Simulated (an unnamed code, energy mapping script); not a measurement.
# MnSb in the NiAs structure: exchange couplings from total energies, part 2 of 3

Aim: the exchange couplings of MnSb in the NiAs structure from the energies of a few collinear orders, and the ordering temperature that they give.

LDA with U = 5.2 eV on Mn d, ortho-atomic projectors; plane waves, U on orthogonalised atomic orbitals unless named otherwise, collinear spin, no spin–orbit coupling.

So far. Step 4 (Order 1: parallel, cell A of 4 atoms): The run ends ferromagnetic.

## 5. Order 2: compensated +−, cell A of 4 atoms

This order reverses 2 of the 2 neighbours at 3.12 Å, 0 of the 6 neighbours at 4.28 Å and 12 of the 12 neighbours at 5.30 Å, counted for an average magnetic atom.

Input file input.yaml:

```yaml
crystal:
  lattice:
    - [4.281413747, 0.0, 0.0]
    - [-2.140706874, 3.707813069, 0.0]
    - [0.0, 0.0, 6.239429216]
  atoms:
    - { symbol: Mn, position: [0.0, 0.0, 0.0], spin: 3.5 }
    - { symbol: Mn, position: [0.0, 0.0, 0.5], spin: -3.5 }
    - { symbol: Sb, position: [0.333333333, 0.666666667, 0.25] }
    - { symbol: Sb, position: [0.666666667, 0.333333333, 0.75] }
magnetization:
  spin_polarized: true
kpoints:
  mp_grid: { grid: [10, 10, 6] }
hamiltonian:
  xc: lda
  hubbard:
    sites:
      - { species: Mn, l: d, u_eff: 5.2 }
      - { site: 0, l: d, u_eff: 5.2, starting_ns: [{ spin: up, occupation_matrix: mn1_major }, { spin: down, occupation_matrix: mn1_minor }] }
      - { site: 1, l: d, u_eff: 5.2, starting_ns: [{ spin: up, occupation_matrix: mn2_minor }, { spin: down, occupation_matrix: mn2_major }] }
    projectors: ortho-atomic
    occupation_matrices:
      mn1_major:
        matrix:
          - [0.994, 0.0, 0.0, 0.0, 0.0]
          - [0.0, 0.985, 0.0, 0.0, -0.009]
          - [0.0, 0.0, 0.985, -0.009, 0.0]
          - [0.0, 0.0, -0.009, 0.989, 0.0]
          - [0.0, -0.009, 0.0, 0.0, 0.989]
      mn1_minor:
        matrix:
          - [0.041, 0.0, 0.0, 0.0, 0.0]
          - [0.0, 0.114, 0.0, 0.0, 0.066]
          - [0.0, 0.0, 0.114, 0.066, 0.0]
          - [0.0, 0.0, 0.066, 0.073, 0.0]
          - [0.0, 0.066, 0.0, 0.0, 0.073]
      mn2_major:
        matrix:
          - [0.994, 0.0, 0.0, 0.0, 0.0]
          - [0.0, 0.985, 0.0, 0.0, 0.009]
          - [0.0, 0.0, 0.985, 0.009, 0.0]
          - [0.0, 0.0, 0.009, 0.989, 0.0]
          - [0.0, 0.009, 0.0, 0.0, 0.989]
      mn2_minor:
        matrix:
          - [0.041, 0.0, 0.0, 0.0, 0.0]
          - [0.0, 0.114, 0.0, 0.0, -0.066]
          - [0.0, 0.0, 0.114, -0.066, 0.0]
          - [0.0, 0.0, -0.066, 0.073, 0.0]
          - [0.0, -0.066, 0.0, 0.0, 0.073]
scf:
  occupations: { method: fermi_dirac, width: 0.12 }
output:
  eigenvalues: true
  write_density: true
  write_potential: true
  elf: true
  volumetric_format: npy
```

Run with:

```
> dft run input.yaml --threads 4 --pin off --max-ram 8192MiB --backend cpu --events-out ev --progress --plain --runs-dir out
```

Numbers of over 12 decimals in the logs are rounded to 6 here.

The program printed:

```text
[...]
Crystal: 4 atoms, lattice volume = 99.049 Å³
Basis set: ecut = 420 eV, 1935 PW (Γ)
Bands: 41, of which v1, the nominal top of the filled ones, is band 30 counted from 1 (29 counted from 0)
Symmetry: 12 space group operations
[...]
k-points: 72 of 600
[...]
Starting moments: Σ|m| = 7 μB on 2 of 4 sites
Starting magnetic order: altermagnet, g-wave, bulk spin-momentum locking; spin-degenerate planes through Γ normal to [0 0 1], [1 -1 0], [1 2 0], [2 1 0] of the run's lattice
[...]
SCF iter  15: F=-20348.759548 eV  HF=-20348.759548 eV  |F-HF|=1.55e-9  |Δ(HF+E_count)|=   6.14e-9  Δρ=8.88e-7 (↑8.73e-7 ↓8.88e-7)  dr2=2.79e-9  dr2_m=3.15e-11  M=0.000 μB ∫|m|=9.489 μB  ethr=6.17e-11  ⟨swp⟩=1.0  Hψ=13728  notcnv=0
SCF 1 converged in 15 iterations: F = -20348.759548 eV  dr2 = 2.79e-9
[...]
SCF converged after 15 iterations
[...]
Magnetization: 0.0000 μB (30.0000 up, 30.0000 down)
Absolute magnetization: 9.4925 μB (∫|ρ↑−ρ↓|, with the PAW one-centre terms)
[...]
Per-site moments (μB) at R_I (Å): [(4.480476, 1.205695), (-4.480476, 1.205695), (-7.328121218416417e-9, 1.205695), (-7.328120949079847e-9, 1.205695)]
Free energy (F): -20348.759548 eV
[...]
Internal energy: -20348.632491 eV  (E = F + TS)
E sigma→0 (E₀):  -20348.696019 eV
Entropy (-TS):   -0.127056 eV (-31.764 meV/atom)
Fermi energy:    9.845887 eV
[...]
--- Specified on-site occupations, and those of the state reported ---
  electrons in the specified blocks: 10.7140 specified, 10.6632 found
[...]
--- Band table (eV; the first three rows and the last of 144) ---
  k-point 0 ↑: bands = [... 26 lower, 9.5391, 9.5391, 10.2444, 10.2444, 11.6643, 12.0088, 12.2992, 12.2992, ... 7 higher]
  k-point 1 ↑: bands = [... 26 lower, 9.4304, 9.4304, 10.4119, 10.4119, 10.8379, 11.9110, 12.2921, 12.2921, ... 7 higher]
  k-point 2 ↑: bands = [... 26 lower, 9.2801, 9.2801, 9.4615, 10.7012, 10.7012, 11.7360, 12.2359, 12.2359, ... 7 higher]
  k-point 71 ↓: bands = [... 26 lower, 5.9425, 6.6048, 6.6933, 10.1964, 10.2699, 12.0915, 12.6344, 12.6865, ... 7 higher]
Occupation matrices written to <dir>
```

The job ended after 21 s (4 threads of Arm Neoverse V1, shared host; peak memory 0.78 GiB).

Spin moment in the sphere by atom:

| atom | spin moment in the sphere (μB) |
| --- | --- |
| Mn1 | 4.48 |
| Mn2 | -4.48 |
| Sb3 | 0.00 |
| Sb4 | 0.00 |

The run ends antiferromagnetic, 148.40 meV a magnetic atom above the parallel order of its cell (energies taken at zero occupation width, not the printed F).

Spin density in the ac plane at fractional y = 0.000, with atoms of Mn within 0.2 Å of it.

Ten even steps from '0' (-7.7 e/Å³) to '9' (7.7 e/Å³), each cell a mean:
```
86555544555557
65555544455555
55555544455555
55555544455555
55555444455555
44444455544444
44444455544444
44444455544444
23444455444443
02444455444431
13444455444442
34444455544444
44444455544444
44444455544444
44444555544444
55555544455555
55555544455555
55555544455555
76555544555556
97555544555568
```
Columns run along a (4.3 Å), rows up along c (6.2 Å). Atoms in or near the plane, at fractional coordinates: Mn at (0.00, 0.00), Mn at (0.00, 0.50).

ELF in the ac plane at fractional y = 0.000, with atoms of Mn within 0.2 Å of it. It is the smooth field of the valence electrons, not physical close to the nuclei.

Ten even steps from '0' (0.16) to '9' (0.88), each cell a mean:
```
97300111110058
54101233320024
00013444442000
00124544454200
11235544454311
00134544454210
00013444443100
32002333331013
86200121210047
98400110100159
97300111110058
54101233320024
00013444442000
00124544454200
11235544454311
00134544454210
00013444443100
32002333331013
86200121210047
98400110100159
```
Columns run along a (4.3 Å), rows up along c (6.2 Å). Atoms in or near the plane, at fractional coordinates: Mn at (0.00, 0.00), Mn at (0.00, 0.50).

## 6. Parallel start in cell B (8 atoms)

A new cell needs its own zero of energy.

input.yaml, as its differences from that of step 5:

```diff
@@ -2,10 +2,14 @@
   lattice:
-    - [4.281413747, 0.0, 0.0]
-    - [-2.140706874, 3.707813069, 0.0]
-    - [0.0, 0.0, 6.239429216]
+    - [-4.281413747, 0.0, 0.0]
+    - [-1.0e-09, 7.415626138, 0.0]
+    - [2.140706874, -3.707813069, -6.239429216]
   atoms:
     - { symbol: Mn, position: [0.0, 0.0, 0.0], spin: 3.5 }
-    - { symbol: Mn, position: [0.0, 0.0, 0.5], spin: -3.5 }
-    - { symbol: Sb, position: [0.333333333, 0.666666667, 0.25] }
-    - { symbol: Sb, position: [0.666666667, 0.333333333, 0.75] }
+    - { symbol: Mn, position: [0.5, 0.5, 0.0], spin: 3.5 }
+    - { symbol: Mn, position: [0.75, 0.75, 0.5], spin: 3.5 }
+    - { symbol: Mn, position: [0.25, 0.25, 0.5], spin: 3.5 }
+    - { symbol: Sb, position: [0.875, 0.208333334, 0.75] }
+    - { symbol: Sb, position: [0.375, 0.708333333, 0.75] }
+    - { symbol: Sb, position: [0.125, 0.791666666, 0.25] }
+    - { symbol: Sb, position: [0.625, 0.291666667, 0.25] }
 magnetization:
@@ -13,3 +17,3 @@
 kpoints:
-  mp_grid: { grid: [10, 10, 6] }
+  mp_grid: { grid: [12, 6, 12] }
 hamiltonian:
@@ -20,3 +24,5 @@
       - { site: 0, l: d, u_eff: 5.2, starting_ns: [{ spin: up, occupation_matrix: mn1_major }, { spin: down, occupation_matrix: mn1_minor }] }
-      - { site: 1, l: d, u_eff: 5.2, starting_ns: [{ spin: up, occupation_matrix: mn2_minor }, { spin: down, occupation_matrix: mn2_major }] }
+      - { site: 1, l: d, u_eff: 5.2, starting_ns: [{ spin: up, occupation_matrix: mn1_major }, { spin: down, occupation_matrix: mn1_minor }] }
+      - { site: 2, l: d, u_eff: 5.2, starting_ns: [{ spin: up, occupation_matrix: mn2_major }, { spin: down, occupation_matrix: mn2_minor }] }
+      - { site: 3, l: d, u_eff: 5.2, starting_ns: [{ spin: up, occupation_matrix: mn2_major }, { spin: down, occupation_matrix: mn2_minor }] }
     projectors: ortho-atomic
@@ -55,5 +61 @@
   eigenvalues: true
-  write_density: true
-  write_potential: true
-  elf: true
-  volumetric_format: npy
```

The program printed:

```text
[...]
Crystal: 8 atoms, lattice volume = 198.098 Å³
Basis set: ecut = 420 eV, 3875 PW (Γ)
Bands: 82, of which v1, the nominal top of the filled ones, is band 60 counted from 1 (59 counted from 0)
Symmetry: 16 space group operations
[...]
k-points: 154 of 864
[...]
Starting moments: Σ|m| = 14 μB on 4 of 8 sites
[...]
k-point 0 ↑: bands = [... 56 lower, 4.1681, 4.1683, 4.3716, 4.3716, 5.3706, 5.3706, 6.1909, 9.3539, ... 18 higher]
  k-point 1 ↑: bands = [... 56 lower, 4.1534, 4.1536, 4.2628, 4.4763, 5.3446, 5.5028, 6.2456, 8.9690, ... 18 higher]
  k-point 2 ↑: bands = [... 56 lower, 4.1112, 4.1114, 4.1802, 4.5431, 5.4437, 5.7217, 6.4154, 8.6335, ... 18 higher]
  k-point 153 ↓: bands = [... 56 lower, 12.0727, 12.0727, 12.3652, 12.3652, 12.5228, 12.5228, 12.5292, 12.5292, ... 18 higher]
Occupation matrices written to <dir>
[key lines of the parts left out:]
SCF converged after 13 iterations
Magnetization: 16.7506 μB (68.3753 up, 51.6247 down)
Free energy (F): -40698.053093 eV
Fermi energy:    9.804636 eV
```

Elapsed: 2.6 min, on 4 threads; peak memory 3.6 GiB.

The run ends ferromagnetic. For each magnetic atom its energy differs from the parallel run of the first cell by 1.05 meV, an error that one common reference would have brought in.

## 7. Compensated +−+− start in cell B (8 atoms)

This order reverses 1 of the 2 neighbours at 3.12 Å, 4 of the 6 neighbours at 4.28 Å and 6 of the 12 neighbours at 5.30 Å, counted for an average magnetic atom.

input.yaml, as its differences from that of step 6:

```diff
@@ -7,5 +7,5 @@
     - { symbol: Mn, position: [0.0, 0.0, 0.0], spin: 3.5 }
-    - { symbol: Mn, position: [0.5, 0.5, 0.0], spin: 3.5 }
+    - { symbol: Mn, position: [0.5, 0.5, 0.0], spin: -3.5 }
     - { symbol: Mn, position: [0.75, 0.75, 0.5], spin: 3.5 }
-    - { symbol: Mn, position: [0.25, 0.25, 0.5], spin: 3.5 }
+    - { symbol: Mn, position: [0.25, 0.25, 0.5], spin: -3.5 }
     - { symbol: Sb, position: [0.875, 0.208333334, 0.75] }
@@ -24,5 +24,5 @@
       - { site: 0, l: d, u_eff: 5.2, starting_ns: [{ spin: up, occupation_matrix: mn1_major }, { spin: down, occupation_matrix: mn1_minor }] }
-      - { site: 1, l: d, u_eff: 5.2, starting_ns: [{ spin: up, occupation_matrix: mn1_major }, { spin: down, occupation_matrix: mn1_minor }] }
+      - { site: 1, l: d, u_eff: 5.2, starting_ns: [{ spin: up, occupation_matrix: mn1_minor }, { spin: down, occupation_matrix: mn1_major }] }
       - { site: 2, l: d, u_eff: 5.2, starting_ns: [{ spin: up, occupation_matrix: mn2_major }, { spin: down, occupation_matrix: mn2_minor }] }
-      - { site: 3, l: d, u_eff: 5.2, starting_ns: [{ spin: up, occupation_matrix: mn2_major }, { spin: down, occupation_matrix: mn2_minor }] }
+      - { site: 3, l: d, u_eff: 5.2, starting_ns: [{ spin: up, occupation_matrix: mn2_minor }, { spin: down, occupation_matrix: mn2_major }] }
     projectors: ortho-atomic
```

The program printed:

```text
[...]
Crystal: 8 atoms, lattice volume = 198.098 Å³
Basis set: ecut = 420 eV, 3875 PW (Γ)
Bands: 82, of which v1, the nominal top of the filled ones, is band 60 counted from 1 (59 counted from 0)
Symmetry: 4 space group operations
[...]
k-points: 154 of 864 (time reversal used)
[...]
Starting moments: Σ|m| = 14 μB on 4 of 8 sites
[...]
k-point 1 ↑: bands = [... 56 lower, 9.2980, 9.9848, 10.2529, 10.2636, 10.3727, 11.3545, 11.4473, 11.8188, ... 18 higher]
  k-point 2 ↑: bands = [... 56 lower, 9.2399, 10.0733, 10.2178, 10.2735, 10.4058, 10.8486, 11.3666, 11.7560, ... 18 higher]
  k-point 153 ↓: bands = [... 56 lower, 8.2421, 8.4645, 9.1124, 9.4465, 9.7650, 10.2326, 11.4556, 11.4753, ... 18 higher]
Occupation matrices written to <dir>
[key lines of the parts left out:]
SCF converged after 15 iterations
Magnetization: 0.0000 μB (60.0000 up, 60.0000 down)
Free energy (F): -40697.622618 eV
Fermi energy:    9.828111 eV
```

Elapsed: 4.6 min, on 4 threads; peak memory 3.8 GiB.

The run ends antiferromagnetic, 116.90 meV a magnetic atom above the parallel order of its cell (energies taken at zero occupation width, not the printed F).

## 8. Run 5 (parallel; cell C, 8 atoms)

The parallel order again, as the reference for this cell.

This run holds the same structure in another cell (b 7.416 → 6.239 Å, c 7.567 → 7.416 Å, α 119.3 → 90.0°, β 106.4 → 90.0°).

Input file input.yaml:

```yaml
crystal:
  lattice:
    - [-4.281413747, 0.0, 0.0]
    - [0.0, 0.0, -6.239429216]
    - [1.0e-09, -7.415626138, 0.0]
  atoms:
    - { symbol: Mn, position: [0.5, 0.0, 0.5], spin: 3.5 }
    - { symbol: Mn, position: [0.0, 0.0, 0.0], spin: 3.5 }
    - { symbol: Mn, position: [0.5, 0.5, 0.5], spin: 3.5 }
    - { symbol: Mn, position: [0.0, 0.5, 0.0], spin: 3.5 }
    - { symbol: Sb, position: [0.500000001, 0.75, 0.166666666] }
    - { symbol: Sb, position: [0.0, 0.75, 0.666666666] }
    - { symbol: Sb, position: [0.0, 0.25, 0.333333334] }
    - { symbol: Sb, position: [0.499999999, 0.25, 0.833333334] }
magnetization:
  spin_polarized: true
kpoints:
  mp_grid: { grid: [9, 6, 5] }
hamiltonian:
  xc: lda
  hubbard:
    sites:
      - { species: Mn, l: d, u_eff: 5.2 }
      - { site: 0, l: d, u_eff: 5.2, starting_ns: [{ spin: up, occupation_matrix: mn1_major }, { spin: down, occupation_matrix: mn1_minor }] }
      - { site: 1, l: d, u_eff: 5.2, starting_ns: [{ spin: up, occupation_matrix: mn1_major }, { spin: down, occupation_matrix: mn1_minor }] }
      - { site: 2, l: d, u_eff: 5.2, starting_ns: [{ spin: up, occupation_matrix: mn2_major }, { spin: down, occupation_matrix: mn2_minor }] }
      - { site: 3, l: d, u_eff: 5.2, starting_ns: [{ spin: up, occupation_matrix: mn2_major }, { spin: down, occupation_matrix: mn2_minor }] }
    projectors: ortho-atomic
    occupation_matrices:
      mn1_major:
        matrix:
          - [0.994, 0.0, 0.0, 0.0, 0.0]
          - [0.0, 0.985, 0.0, 0.0, -0.009]
          - [0.0, 0.0, 0.985, -0.009, 0.0]
          - [0.0, 0.0, -0.009, 0.989, 0.0]
          - [0.0, -0.009, 0.0, 0.0, 0.989]
      mn1_minor:
        matrix:
          - [0.041, 0.0, 0.0, 0.0, 0.0]
          - [0.0, 0.114, 0.0, 0.0, 0.066]
          - [0.0, 0.0, 0.114, 0.066, 0.0]
          - [0.0, 0.0, 0.066, 0.073, 0.0]
          - [0.0, 0.066, 0.0, 0.0, 0.073]
      mn2_major:
        matrix:
          - [0.994, 0.0, 0.0, 0.0, 0.0]
          - [0.0, 0.985, 0.0, 0.0, 0.009]
          - [0.0, 0.0, 0.985, 0.009, 0.0]
          - [0.0, 0.0, 0.009, 0.989, 0.0]
          - [0.0, 0.009, 0.0, 0.0, 0.989]
      mn2_minor:
        matrix:
          - [0.041, 0.0, 0.0, 0.0, 0.0]
          - [0.0, 0.114, 0.0, 0.0, -0.066]
          - [0.0, 0.0, 0.114, -0.066, 0.0]
          - [0.0, 0.0, -0.066, 0.073, 0.0]
          - [0.0, -0.066, 0.0, 0.0, 0.073]
scf:
  occupations: { method: fermi_dirac, width: 0.12 }
output:
  eigenvalues: true
```

The program printed:

```text
[...]
Crystal: 8 atoms, lattice volume = 198.098 Å³
Basis set: ecut = 420 eV, 3891 PW (Γ)
Bands: 82, of which v1, the nominal top of the filled ones, is band 60 counted from 1 (59 counted from 0)
Symmetry: 16 space group operations
[...]
k-points: 60 of 270
[...]
Starting moments: Σ|m| = 14 μB on 4 of 8 sites
[...]
k-point 0 ↑: bands = [... 56 lower, 4.1683, 4.1684, 4.2627, 4.5610, 6.1915, 6.4347, 6.7321, 7.3119, ... 18 higher]
  k-point 1 ↑: bands = [... 56 lower, 4.1624, 4.1676, 4.1868, 4.5914, 6.0899, 6.2270, 7.0162, 7.4473, ... 18 higher]
  k-point 2 ↑: bands = [... 56 lower, 4.1321, 4.1639, 4.1660, 4.3431, 6.3509, 6.5237, 6.6080, 7.7001, ... 18 higher]
  k-point 59 ↓: bands = [... 56 lower, 12.2456, 12.2456, 12.2736, 12.2736, 12.3893, 12.3893, 12.4794, 12.4794, ... 18 higher]
Occupation matrices written to <dir>
[key lines of the parts left out:]
SCF converged after 13 iterations
Magnetization: 16.7420 μB (68.3710 up, 51.6290 down)
Free energy (F): -40698.058417 eV
Fermi energy:    9.807609 eV
```

Wall time 56 s (4 threads); peak memory 1.8 GiB; 3.6 min of CPU time.

The run ends ferromagnetic. For each magnetic atom its energy differs from the parallel run of the first cell by -1.01 meV, an error that one common reference would have brought in.

## 9. Run 6 (compensated +−−+; cell C, 8 atoms)

This order reverses 2 of the 2 neighbours at 3.12 Å, 4 of the 6 neighbours at 4.28 Å and 4 of the 12 neighbours at 5.30 Å, counted for an average magnetic atom.

input.yaml, as its differences from that of step 8:

```diff
@@ -7,4 +7,4 @@
     - { symbol: Mn, position: [0.5, 0.0, 0.5], spin: 3.5 }
-    - { symbol: Mn, position: [0.0, 0.0, 0.0], spin: 3.5 }
-    - { symbol: Mn, position: [0.5, 0.5, 0.5], spin: 3.5 }
+    - { symbol: Mn, position: [0.0, 0.0, 0.0], spin: -3.5 }
+    - { symbol: Mn, position: [0.5, 0.5, 0.5], spin: -3.5 }
     - { symbol: Mn, position: [0.0, 0.5, 0.0], spin: 3.5 }
@@ -24,4 +24,4 @@
       - { site: 0, l: d, u_eff: 5.2, starting_ns: [{ spin: up, occupation_matrix: mn1_major }, { spin: down, occupation_matrix: mn1_minor }] }
-      - { site: 1, l: d, u_eff: 5.2, starting_ns: [{ spin: up, occupation_matrix: mn1_major }, { spin: down, occupation_matrix: mn1_minor }] }
-      - { site: 2, l: d, u_eff: 5.2, starting_ns: [{ spin: up, occupation_matrix: mn2_major }, { spin: down, occupation_matrix: mn2_minor }] }
+      - { site: 1, l: d, u_eff: 5.2, starting_ns: [{ spin: up, occupation_matrix: mn1_minor }, { spin: down, occupation_matrix: mn1_major }] }
+      - { site: 2, l: d, u_eff: 5.2, starting_ns: [{ spin: up, occupation_matrix: mn2_minor }, { spin: down, occupation_matrix: mn2_major }] }
       - { site: 3, l: d, u_eff: 5.2, starting_ns: [{ spin: up, occupation_matrix: mn2_major }, { spin: down, occupation_matrix: mn2_minor }] }
```

The program printed:

```text
[...]
Crystal: 8 atoms, lattice volume = 198.098 Å³
Basis set: ecut = 420 eV, 3891 PW (Γ)
Bands: 82, of which v1, the nominal top of the filled ones, is band 60 counted from 1 (59 counted from 0)
Symmetry: 8 space group operations
[...]
k-points: 60 of 270
[...]
Starting moments: Σ|m| = 14 μB on 4 of 8 sites
[...]
k-point 1 ↑: bands = [... 56 lower, 9.1960, 9.3477, 9.9892, 10.1054, 10.2593, 11.2693, 11.6506, 11.8303, ... 18 higher]
  k-point 2 ↑: bands = [... 56 lower, 8.6590, 8.8744, 10.0834, 10.1969, 10.3325, 10.8348, 11.7975, 11.8667, ... 18 higher]
  k-point 59 ↓: bands = [... 56 lower, 8.8941, 8.8941, 9.1437, 9.1437, 10.0521, 10.0521, 11.9845, 11.9845, ... 18 higher]
Occupation matrices written to <dir>
[key lines of the parts left out:]
SCF converged after 15 iterations
Magnetization: 0.0000 μB (60.0000 up, 60.0000 down)
Free energy (F): -40697.717142 eV
Fermi energy:    9.871000 eV
```

Wall time 32 s (4 threads); peak memory 1.7 GiB.

The run ends antiferromagnetic, 92.61 meV a magnetic atom above the parallel order of its cell (energies taken at zero occupation width, not the printed F).

[end of part 2 of 3]

[Logs and program files are shortened in this print: banners, set-up blocks, solver, clock and traceback lines can be left out without a mark of their own.]

[Logs are printed without paths, hosts, clocks, repeated set-up lines and the standing remarks that a program may print on its own settings, such as how far it seeks lower states.]

[Hosts, paths, dates, database ids (printed as entryN), source tags and the programs' standing remarks are cut or masked in the printed files.]

[Where a cell is said to come from a database of computed structures, the database is the Materials Project.]
